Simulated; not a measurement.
# 1T-PbClBr monolayer in a perpendicular field

Aim: how the 1T-PbClBr monolayer screens a field along its normal, and what the field does to its bands. A positive field points along +c.

Calculated with an electronic-structure code; plane-wave DFT, PBE-D3(BJ), built-in PAW.

## 1. Set-up

The cell holds 3 atoms: 1 Br, 1 Pb and 1 Cl. Cell: a = 3.500 Å, b = 3.500 Å, c = 36.992 Å, α = 90.0°, β = 90.0°, γ = 120.0°. Vacuum lies along c.

## 2. Relaxation

The starting cell is a guess, so the in-plane lattice and the atoms are relaxed first, with the slab cut off from its images along the normal.

The input, input.yaml:

```yaml
crystal:
  lattice:
    - [3.499742, 0.0, 0.0]
    - [-1.749871, 3.0308654787, 0.0]
    - [0.0, 0.0, 36.9918058107]
  atoms:
    - { symbol: Br, position: [0.6666666667, 0.3333333333, 0.459561236] }
    - { symbol: Pb, position: [0.0, 0.0, 0.5040937073] }
    - { symbol: Cl, position: [0.3333333333, 0.6666666667, 0.540438764] }
  periodic: [true, true, false]
kpoints:
  mp_grid: { grid: [12, 12, 1] }
hamiltonian:
  xc: pbe
  dispersion: d3bj
scf:
  occupations: { method: fermi_dirac, width: 0.05 }
  convergence: { dr2_threshold: 1.0e-09 }
relax:
  f_tol: 0.004
  max_steps: 90
  cell: {}
output:
  write_potential: true
  write_density: true
  volumetric_format: npy
```

On the command line:

```sh
$ dft run input.yaml --threads 2 --pin off --max-ram 3072MiB --backend cpu --events-out ev --progress --plain --runs-dir out
```

Numbers of over 12 decimals in the logs are rounded to 6 here.

The program printed:

```text
Warning: relax.cell: scf.convergence.dr2_threshold = 1e-9 eV is looser than the 1.77738787723e-10 eV advised for a relaxation that steers and ends on the stress (1e-10 eV for each atom of the cell: 3, times the square of relax.cell.stress_2d_tol = 0.05 N/m over 13.0 Å (the atoms' height at the walk's start and 5 Å past either face), 3.849e-2 GPa, over a crystal's default 0.05). What an SCF threshold leaves in a stress goes as its square root, and in the free energy as the threshold itself, and one threshold admits the most on a small cell: [figures from the program's tests cut] Set scf.convergence.dr2_threshold to 1.77738787723e-10 eV or tighter. [rest of the remark cut]
Engine: dft, x86_64-unknown-linux-gnu
Pseudopotentials: kind: paw
Pseudopotential: Br, paw, valence charge 7, recommended cutoff 420 eV (normal), Br.paw
Pseudopotential: Pb, paw, valence charge 14, recommended cutoff 420 eV (normal), Pb.paw
Pseudopotential: Cl, paw, valence charge 7, recommended cutoff 420 eV (normal), Cl.paw
Functional definition: PBE
  parameter kappa = 0.804
  parameter beta = 0.066725
  exchange = pbe_x(kappa = kappa, mu = beta*pi^2/3)
  correlation = pbe_c(beta = beta)
Crystal: 3 atoms, lattice volume = 392.381 Å³
Basis set: ecut = 420 eV, 7629 PW (Γ), exchange–correlation on 48×48×500 points (8 copies of the dense FFT grid, shifted against one another)
Bands: 18, of which v1, the nominal top of the filled ones, is band 14 counted from 1 (13 counted from 0)
Symmetry: 6 space group operations
Space group: P3m1 (ITA 156), of the structure as read, at distance tolerance 7.3e-5 Å
k-points: 19 of 144 (time reversal used)
Non-local potential: Br, projectors of the file, l = 0: 2, l = 1: 2, l = 2: 2
Non-local potential: Pb, projectors of the file, l = 0: 2, l = 1: 2, l = 2: 2, l = 3: 2
Non-local potential: Cl, projectors of the file, l = 0: 2, l = 1: 2, l = 2: 2
PAW form: soft (Blöchl's): semilocal exchange-correlation on the pseudo side does not see the compensation charge
PAW one-centre angular grid: Br, 110 points (default); XC on 64 Gauss nodes
PAW one-centre angular grid: Pb, 590 points (default); XC on 64 Gauss nodes
PAW one-centre angular grid: Cl, 110 points (default); XC on 64 Gauss nodes
Initial density: superposition of atomic densities (neutral atoms: chi_scale 0, normalization atom), corrected by the library's trained network
Initial wavefunctions: pseudopotential atomic-orbital guess
Functional: x = pbe(κ = 0.804, μ = 0.219515), c = pbe(β = 0.066725)
SCF iter   1: F=—  HF=-15768.155978 eV  |F-HF|=—  |Δ(HF+E_count)|=         —  Δρ=1.60e-3  dr2=1.94e-2  ethr=1.77e-3  ⟨swp⟩=19.4  Hψ=4283  notcnv=0
preconditioner: auto → Resta (q_TF=auto, 1.757 Å⁻¹)  ε∞=1.4  [insulator: Δε(μ)=2.136 eV  Ē_g=15.571 eV  σ=0.050 eV  W_gap=1.00  n_scr=20 (ndim 8)  ℏωp=9.9 eV  f_vac=0.809  D(μ)=0.00/eV (n_scr^D=0)  ε∞_Penn≈1.4  vacuum switching on, ρ_ref=1.8e-2 e/Å³]
SCF iter   2: F=—  HF=-15768.154964 eV  |F-HF|=—  |Δ(HF+E_count)|=   1.01e-3  Δρ=1.04e-3  dr2=2.12e-2  ethr=6.92e-5  ⟨swp⟩=4.7  Hψ=1217  notcnv=0
SCF iter   3: F=—  HF=-15768.154735 eV  |F-HF|=—  |Δ(HF+E_count)|=   2.29e-4  Δρ=8.62e-4  dr2=1.69e-2  ethr=6.92e-5  ⟨swp⟩=5.0  Hψ=844  notcnv=0
SCF iter   4: F=—  HF=-15768.153182 eV  |F-HF|=—  |Δ(HF+E_count)|=   1.55e-3  Δρ=3.34e-4  dr2=1.10e-3  ethr=6.04e-5  ⟨swp⟩=2.9  Hψ=504  notcnv=0
SCF iter   5: F=—  HF=-15768.153156 eV  |F-HF|=—  |Δ(HF+E_count)|=   2.54e-5  Δρ=9.70e-5  dr2=7.14e-5  ethr=3.92e-6  ⟨swp⟩=3.1  Hψ=759  notcnv=0
SCF iter   6: F=—  HF=-15768.153207 eV  |F-HF|=—  |Δ(HF+E_count)|=   5.10e-5  Δρ=2.87e-5  dr2=3.99e-6  ethr=2.55e-7  ⟨swp⟩=3.5  Hψ=856  notcnv=0
SCF iter   7: F=—  HF=-15768.153210 eV  |F-HF|=—  |Δ(HF+E_count)|=   3.03e-6  Δρ=1.84e-5  dr2=2.46e-6  ethr=1.42e-8  ⟨swp⟩=3.2  Hψ=824  notcnv=0
SCF iter   8: F=—  HF=-15768.153193 eV  |F-HF|=—  |Δ(HF+E_count)|=   1.78e-5  Δρ=8.58e-6  dr2=8.01e-7  ethr=8.78e-9  ⟨swp⟩=2.2  Hψ=635  notcnv=0
SCF iter   9: F=—  HF=-15768.153192 eV  |F-HF|=—  |Δ(HF+E_count)|=   1.59e-7  Δρ=1.84e-6  dr2=3.08e-8  ethr=2.86e-9  ⟨swp⟩=3.2  Hψ=695  notcnv=0
SCF iter  10: F=—  HF=-15768.153192 eV  |F-HF|=—  |Δ(HF+E_count)|=   7.41e-9  Δρ=3.96e-7  dr2=1.14e-9  ethr=1.10e-10  ⟨swp⟩=3.3  Hψ=813  notcnv=0
SCF iter  11: F=-15768.153192 eV  HF=-15768.153192 eV  |F-HF|=0.00e0  |Δ(HF+E_count)|=  3.46e-11  Δρ=8.43e-8  dr2=6.36e-11  ethr=3.57e-12  ⟨swp⟩=12.7  Hψ=3077  notcnv=0
SCF 1 converged in 11 iterations: F = -15768.153192 eV  dr2 = 6.36e-11
  greatest PAW one-centre occupation: 0.985 electrons in one spin orbital (limit 2), on the Pb atom at site 1 (counted from 0), in its partial waves of l = 2
relax step   1: F+E_penalty+E_count = -15768.15319235 eV  Δ(F+E_penalty+E_count) = +0.000e0 eV  max|allowed force component| = 6.796e0 eV/Å  Δτ_max = 0.0000 Å  P = +32.634 N/m  Ω = 392.381 Å³  fix = [c, alpha, beta]  reactions: c +0.000 N/m  (11 SCF iters, accepted)
Crystal: 3 atoms, lattice volume = 402.806 Å³
Basis set: ecut = 420 eV, 7749 PW (Γ), exchange–correlation on 48×48×500 points (8 copies of the dense FFT grid, shifted against one another)
Initial density: handed on by an earlier stage of this run
Initial wavefunctions: those handed on with the density
iter 1 solved again at ethr=5.34e-4 eV; its pass at ethr=3.10e-3 eV (dr2=1.49e-1 eV) is discarded
SCF iter   1: F=—  HF=-15770.492664 eV  |F-HF|=—  |Δ(HF+E_count)|=         —  Δρ=3.23e-3  dr2=1.47e-1  ethr=5.34e-4  ⟨swp⟩=1.9  Hψ=3183  notcnv=0
preconditioner: auto → Resta (q_TF=auto, 1.749 Å⁻¹)  ε∞=1.4  [insulator: Δε(μ)=2.649 eV  Ē_g=14.901 eV  σ=0.050 eV  W_gap=1.00  n_scr=20 (ndim 8)  ℏωp=9.8 eV  f_vac=0.802  D(μ)=0.00/eV (n_scr^D=0)  ε∞_Penn≈1.4  vacuum switching on, ρ_ref=1.6e-2 e/Å³]
SCF iter   2: F=—  HF=-15770.465938 eV  |F-HF|=—  |Δ(HF+E_count)|=   2.67e-2  Δρ=1.63e-3  dr2=4.96e-2  ethr=5.26e-4  ⟨swp⟩=4.5  Hψ=726  notcnv=0
SCF iter   3: F=—  HF=-15770.459865 eV  |F-HF|=—  |Δ(HF+E_count)|=   6.07e-3  Δρ=9.91e-4  dr2=1.92e-2  ethr=1.77e-4  ⟨swp⟩=4.3  Hψ=786  notcnv=0
SCF iter   4: F=—  HF=-15770.457750 eV  |F-HF|=—  |Δ(HF+E_count)|=   2.11e-3  Δρ=5.94e-4  dr2=9.47e-4  ethr=6.86e-5  ⟨swp⟩=2.6  Hψ=528  notcnv=0
SCF iter   5: F=—  HF=-15770.457990 eV  |F-HF|=—  |Δ(HF+E_count)|=   2.39e-4  Δρ=1.98e-4  dr2=1.57e-4  ethr=3.38e-6  ⟨swp⟩=3.1  Hψ=720  notcnv=0
SCF iter   6: F=—  HF=-15770.458014 eV  |F-HF|=—  |Δ(HF+E_count)|=   2.45e-5  Δρ=5.39e-5  dr2=7.49e-6  ethr=5.60e-7  ⟨swp⟩=3.1  Hψ=667  notcnv=0
SCF iter   7: F=—  HF=-15770.458009 eV  |F-HF|=—  |Δ(HF+E_count)|=   4.95e-6  Δρ=1.07e-5  dr2=3.70e-7  ethr=2.67e-8  ⟨swp⟩=3.5  Hψ=778  notcnv=0
[...]
relax step   5: F+E_penalty+E_count = -15772.54404316 eV  Δ(F+E_penalty+E_count) = -1.933e-1 eV  max|allowed force component| = 2.459e-2 eV/Å  Δτ_max = 0.0452 Å  P = +1.658 N/m  Ω = 523.843 Å³  energy of the carried Pulay correction = -2.915e-3 eV  fix = [c, alpha, beta]  reactions: c +0.000 N/m  (9 SCF iters, accepted)
relax step   6: F+E_penalty+E_count = -15772.60683585 eV  Δ(F+E_penalty+E_count) = -6.279e-2 eV  max|allowed force component| = 1.160e-1 eV/Å  Δτ_max = 0.0781 Å  P = -0.209 N/m  Ω = 569.260 Å³  energy of the carried Pulay correction = -3.740e-3 eV  fix = [c, alpha, beta]  reactions: c -0.000 N/m  (9 SCF iters, accepted)
relax step   7: F+E_penalty+E_count = -15772.60853664 eV  Δ(F+E_penalty+E_count) = -1.701e-3 eV  max|allowed force component| = 6.978e-2 eV/Å  Δτ_max = 0.0118 Å  P = -0.117 N/m  Ω = 569.774 Å³  energy of the carried Pulay correction = -3.749e-3 eV  fix = [c, alpha, beta]  reactions: c -0.000 N/m  (7 SCF iters, accepted)
relax step   8: F+E_penalty+E_count = -15772.60940262 eV  Δ(F+E_penalty+E_count) = -8.660e-4 eV  max|allowed force component| = 5.048e-3 eV/Å  Δτ_max = 0.0171 Å  P = +0.003 N/m  Ω = 570.701 Å³  energy of the carried Pulay correction = -3.765e-3 eV  fix = [c, alpha, beta]  reactions: c +0.000 N/m  (8 SCF iters, accepted)
relax step   9: F+E_penalty+E_count = -15772.60940318 eV  Δ(F+E_penalty+E_count) = -5.536e-7 eV  max|allowed force component| = 4.073e-4 eV/Å  Δτ_max = 0.0004 Å  P = -0.000 N/m  Ω = 570.773 Å³  energy of the carried Pulay correction = -3.766e-3 eV  fix = [c, alpha, beta]  reactions: c -0.000 N/m  (5 SCF iters, accepted)
relax step  10: F+E_penalty+E_count = -15772.65819593 eV  Δ(F+E_penalty+E_count) = -4.879e-2 eV  max|allowed force component| = 6.791e-4 eV/Å  Δτ_max = 0.0000 Å  P = +0.742 N/m  Ω = 570.773 Å³  fix = [c, alpha, beta]  reactions: c +0.000 N/m  stress off target by 7.42e-1 N/m on what of the cell is left free  SCF on the basis re-selected at this cell (its energy is not comparable with the rows above)  (8 SCF iters)
relax step  11: F+E_penalty+E_count = -15772.67731171 eV  Δ(F+E_penalty+E_count) = -1.912e-2 eV  max|allowed force component| = 1.195e-2 eV/Å  Δτ_max = 0.0483 Å  P = +0.289 N/m  Ω = 592.920 Å³  energy of the carried Pulay correction = -2.901e-4 eV  fix = [c, alpha, beta]  reactions: c +0.000 N/m  (8 SCF iters, accepted)
relax step  12: F+E_penalty+E_count = -15772.68148386 eV  Δ(F+E_penalty+E_count) = -4.172e-3 eV  max|allowed force component| = 3.702e-3 eV/Å  Δτ_max = 0.0382 Å  P = +0.009 N/m  Ω = 609.158 Å³  energy of the carried Pulay correction = -5.099e-4 eV  fix = [c, alpha, beta]  reactions: c +0.000 N/m  (8 SCF iters, accepted)
iter 1 solved again at ethr=1.47e-6 eV; its pass at ethr=3.10e-3 eV (dr2=4.11e-4 eV) is discarded
SCF iter   1: F=—  HF=-15772.681803 eV  |F-HF|=—  |Δ(HF+E_count)|=         —  Δρ=2.80e-5  dr2=9.06e-7  ethr=1.47e-6  ⟨swp⟩=4.6  Hψ=4223  notcnv=0
eigensolver tolerance schedule: the retry pair's looser diagonalisation over-reported the residual by 452.54 of it (diagonalisation noise at 0.27 of the residual, at the tolerance the schedule requests for it); recorded, not acted on — ethr = c·dr2/N_el stays at c = 1.0e-1
preconditioner: auto → Resta (q_TF=auto, 1.633 Å⁻¹)  ε∞=1.3  [insulator: Δε(μ)=2.984 eV  Ē_g=13.843 eV  σ=0.050 eV  W_gap=1.00  n_scr=18 (ndim 8)  ℏωp=8.0 eV  f_vac=0.812  D(μ)=0.00/eV (n_scr^D=0)  ε∞_Penn≈1.3  vacuum switching on, ρ_ref=1.4e-2 e/Å³]
SCF iter   2: F=—  HF=-15772.681910 eV  |F-HF|=—  |Δ(HF+E_count)|=   1.08e-4  Δρ=1.28e-5  dr2=1.55e-7  ethr=3.23e-9  ⟨swp⟩=3.9  Hψ=1001  notcnv=0
SCF iter   3: F=—  HF=-15772.681940 eV  |F-HF|=—  |Δ(HF+E_count)|=   2.99e-5  Δρ=3.30e-6  dr2=4.79e-8  ethr=5.53e-10  ⟨swp⟩=2.5  Hψ=600  notcnv=0
SCF iter   4: F=—  HF=-15772.681944 eV  |F-HF|=—  |Δ(HF+E_count)|=   3.45e-6  Δρ=1.34e-6  dr2=4.46e-8  ethr=1.71e-10  ⟨swp⟩=3.5  Hψ=693  notcnv=0
SCF iter   5: F=-15772.681945 eV  HF=-15772.681944 eV  |F-HF|=2.09e-7  |Δ(HF+E_count)|=   6.13e-7  Δρ=4.61e-7  dr2=7.84e-10  ethr=3.57e-12  ⟨swp⟩=15.5  Hψ=3397  notcnv=0
SCF 13 converged in 5 iterations: F = -15772.681945 eV  dr2 = 7.84e-10
relax step  13: F+E_penalty+E_count = -15772.68194451 eV  Δ(F+E_penalty+E_count) = -4.606e-4 eV  max|allowed force component| = 3.745e-3 eV/Å  Δτ_max = 0.0000 Å  P = +0.008 N/m  Ω = 609.158 Å³  fix = [c, alpha, beta]  reactions: c +0.000 N/m  stress off target by 7.56e-3 N/m on what of the cell is left free  SCF on the basis re-selected at this cell (its energy is not comparable with the rows above)  (5 SCF iters)
basis re-selected at this cell: Δ(F+E_penalty+E_count) = -4.606e-4 eV, ΔP = -0.002 N/m vs the last step (what re-selecting the basis moved, of the pressure what is left beyond the Pulay correction that the steps carried, after the strain that the cell walked since its last selection, with what the two solves' SCF thresholds leave and, on support functions, any second-order correction that the steps lacked; it is no m [...]
WARN: The output density's exchange-correlation potential varies sharply where the density is thin. Do not read a vacuum level from v_tot or v_xc, or from such a field of the output density. On a cell that repeats whose density bears no net charge and no dipole along the vacuum's axis use v_es (v_loc + v_h of the components); under efield.dipole_correction with no amplitude use v_es + v_field, which holds any externa [...]
SCF converged after 5 iterations
Free energy (F): -15772.681945 eV
Harris-Foulkes:  -15772.681944 eV  (|F-HF|=2.09e-7)
Internal energy: -15772.681945 eV  (E = F + TS)
E sigma→0 (E₀):  -15772.681945 eV
Fermi energy:    -5.604647 eV
--- Per-component energies (eV) ---
  E_band       = -438.102758
  E_kinetic    = 579.307807
  E_local      = -35324.261265  (includes V_loc(G=0)·N_el)
  E_nonlocal   = 448.699414
  E_hartree    = 17276.300478
  E_xc         = -592.278032
  E_vxc        = -357.439702  (∫ρ·V_xc dr)
  E_paw        = -13307.930708  (= ΣΔE_a)
  E_vpaw       = -337.008911  (= ΣTr[D̂ρ^β])
  E_aug_tail   = 0.000136  (compensation charges beyond the density's cutoff)
  E_ewald      = 15147.958219
  E_disp       = -0.477993  (pairwise vdW)
  E_smearing   = -0.000000  (= −TS)
  E_closure    = -0.000000  (closes the sum)
  Σ components = -15772.681945   (vs F -15772.681945, Δ=0.00e0)
--- Forces (eV/Å), atoms counted from 1 ---
  atom   1  Br     0.00000000     0.00000000     0.00258463
  atom   2  Pb     0.00000000     0.00000000     0.00115911
  atom   3  Cl     0.00000000    -0.00000000    -0.00374506
  max |Σ_I F_I| component: 1.33e-6 eV/Å
--- 2D stress c σ (N/m, compression-positive) ---
        0.007555       0.000000       0.000000
        0.000000       0.007555      -0.000000
        0.000000      -0.000000       0.000000
  P = ½ c Tr σ = 0.0076 N/m
--- Band table (eV; the first three rows and the last of 19) ---
  k-point 0: bands = [... 10 lower, -8.2885, -7.9451, -7.9451, -7.5987, -4.1849, -2.5156, -2.5156, -0.6128]
  k-point 1: bands = [... 10 lower, -8.2833, -8.0991, -7.9547, -7.4752, -4.0048, -2.6476, -2.4578, -0.4684]
  k-point 2: bands = [... 10 lower, -8.4380, -8.2081, -7.9811, -7.3242, -3.6369, -2.7742, -2.3121, -0.2122]
  k-point 18: bands = [... 10 lower, -9.3051, -8.2501, -8.1267, -7.1691, -2.4273, -2.3090, -1.9070, 1.3129]
--- Relaxed structure (11 steps of the walk, 11 accepted, 2 SCFs on fresh bases) ---
  F+E_penalty+E_count = -15772.68194451 eV   max|allowed force component| = 3.745e-3 eV/Å   (the final SCF, on the basis selected at the relaxed cell)
  cell:  # Å, volume = 609.1578 Å³
    - [4.360606, 0.0, 0]
    - [-2.180303, 3.776395, 0]
    - [0, 0, 36.9918058107]
  atoms:
    - { symbol: Br, position: [0.666667, 0.333333, 0.456706] }
    - { symbol: Pb, position: [0, 0, 0.503533] }
    - { symbol: Cl, position: [0.333333, 0.666667, 0.543855] }
```

Run time: 81 s. Hardware: 2 threads of AMD EPYC 7R43, shared host; peak memory 0.82 GiB; 2.6 min of CPU time.

Step by step:

| step | energy less that of the first step (eV) | largest force component (eV/Å) | volume (Å³) |
| --- | --- | --- | --- |
| 1 | 0.0000 | 6.7960 | 392.38 |
| 2 | -2.3048 | 3.9932 | 402.81 |
| 3 | -3.7799 | 1.0628 | 439.14 |
| 4 | -4.1976 | 0.2908 | 480.54 |
| 5 | -4.3909 | 0.0246 | 523.84 |
| 6 | -4.4536 | 0.1160 | 569.26 |
| 7 | -4.4553 | 0.0698 | 569.77 |
| 8 | -4.4562 | 0.0050 | 570.70 |
| 9 | -4.4562 | 0.0004 | 570.77 |
| 10* | -4.5050 | 0.0007 | 570.77 |
| 11 | -4.5241 | 0.0119 | 592.92 |
| 12 | -4.5283 | 0.0037 | 609.16 |
| 13* | -4.5288 | 0.0037 | 609.16 |

Relaxation steps marked * repeat the geometry before them on a plane-wave basis chosen anew for their cell, so energy and pressure can jump there.

Forces are held to the 6 operations that the run works with; a distortion that breaks them can't arise in this run.

| cell as run | before | after | change |
| --- | --- | --- | --- |
| a (Å) | 3.500 | 4.361 | +24.6 % |
| b (Å) | 3.500 | 4.361 | +24.6 % |

The atoms that moved most (Å, along periodic axes as changes of fractional coordinates times the final cell, across vacuum about the mean position):

| atom | dx | dy | dz | length |
| --- | --- | --- | --- | --- |
| Cl3 | 0.000 | 0.000 | 0.126 | 0.126 |
| Br1 | 0.000 | 0.000 | -0.106 | 0.106 |
| Pb2 | 0.000 | 0.000 | -0.021 | 0.021 |

Final coordinates:

```xyz
3
Lattice="4.3606 0.0000 0.0000 -2.1803 3.7764 0.0000 0.0000 0.0000 36.9918" Properties=species:S:1:pos:R:3
Br    2.1803    1.2588   16.8944
Pb    0.0000    0.0000   18.6266
Cl    0.0000    2.5176   20.1182
```

Numbers from this step:

| Quantity | Value |
| --- | --- |
| gap on the k-mesh | 2.984 eV |

The lattice constant a goes from 3.500 to 4.361 Å.

(Continued in part 2 of 2.)

[Logs are printed without paths, hosts, clocks, repeated set-up lines and the standing remarks that a program may print on its own settings, such as how far it seeks lower states.]

[Hosts, paths, dates, database ids (printed as entryN), source tags and the programs' standing remarks are cut or masked in the printed files.]

[Maps of the electrostatic potential energy from the program leave out the sawtooth potential of an applied field or a dipole correction, so their vacuum need not be flat; planar profiles and work functions include it.]
